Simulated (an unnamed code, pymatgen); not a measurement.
# An unknown phase: cell and symmetry from its lines

The list is the powder pattern of one crystalline phase, taken with X-rays of λ = 1 Å. It contains Cu, O and Be.

Calculated pattern (pymatgen): kinematic powder X-ray diffraction, neutral independent atoms without anomalous dispersion, Lorentz-polarisation factor of an unpolarised beam without monochromator, no thermal factor. Listed are lines of intensity 0.1 or more between 0° and 30°.

2θ in degrees (relative intensity): 9.740 (100), 19.551 (1.3), 20.614 (11), 21.068 (37), 24.500 (43), 24.620 (49), 25.643 (44), 25.801 (25), 27.247 (2.6), 29.510 (22)

**Task.** Index the lines, give the cell and say what the absences tell of the space group.

The lines index on monoclinic axes, where 1/d² = h²a*² + k²b*² + l²c*² + 2hl a*c* cos β*. Least squares over the listed lines gives a*² = 0.049844, b*² = 0.078211, c*² = 0.028829 and 2a*c* cos β* = 0.023193 Å⁻².

```
2θ (°)  1/d² obs     hkl  1/d² calc
 9.740   0.02883     001    0.02883
19.551   0.11531     002    0.11531
20.614   0.12805     110    0.12805
21.068   0.13369  1 1 -1    0.13369
24.500   0.18008     111    0.18008
24.620   0.18182  2 0 -1    0.18182
25.643   0.19698  1 1 -2    0.19698
25.801   0.19938     200    0.19938
27.247   0.22192  2 0 -2    0.22192
29.510   0.25946     003    0.25946
```

Cell: a = 4.7047 Å, b = 3.5757 Å, c = 6.1862 Å, β = 107.81°; volume 99.1 Å³. Other choices of a and c in the same plane describe the same lattice.

All indices obey h+k=2n, so the lattice is C-centred (C). The space group sets no further condition on zones or rows. Absences alone leave C2, Cm and C2/m; intensities must choose among them.

The lines alone don't give the cell's content. In the model, 2 formula units of BeCu2O2 fill the cell, 9.9 Å³ a site, density 5.63 g/cm³.

The structure behind the pattern is BeCu₂O₂ in Cm (no. 8):

```
site  atom       x    y       z
  2a    Cu  0.4691    0  0.5478
  2a    Cu  0.0432    0  0.8131
  2a     O  0.6110    0  0.8899
  2a     O  0.8540  1/2  0.2317
  2a    Be  0.1512  1/2  0.1555
```

A made-up structure: cell and coordinates come from a PBEsol relaxation of a made-up starting structure.

Wall times of the underlying runs (BeCu2O2), all on 4 threads of Arm Neoverse V2, shared host:

| program | run | level | atoms | k-mesh | cutoff | wall time |
| --- | --- | --- | --- | --- | --- | --- |
| pymatgen | X-ray powder pattern | – | – | – | – | 1.3 s |
| unnamed code | cell relaxation | PBEsol, spin-polarised | 5 | 9×9×5 | 420 eV | 3.7 min |

[Logs are printed without paths, hosts, clocks, repeated set-up lines and the standing remarks that a program may print on its own settings, such as how far it seeks lower states.]

[A formula made up here can match a known compound.]
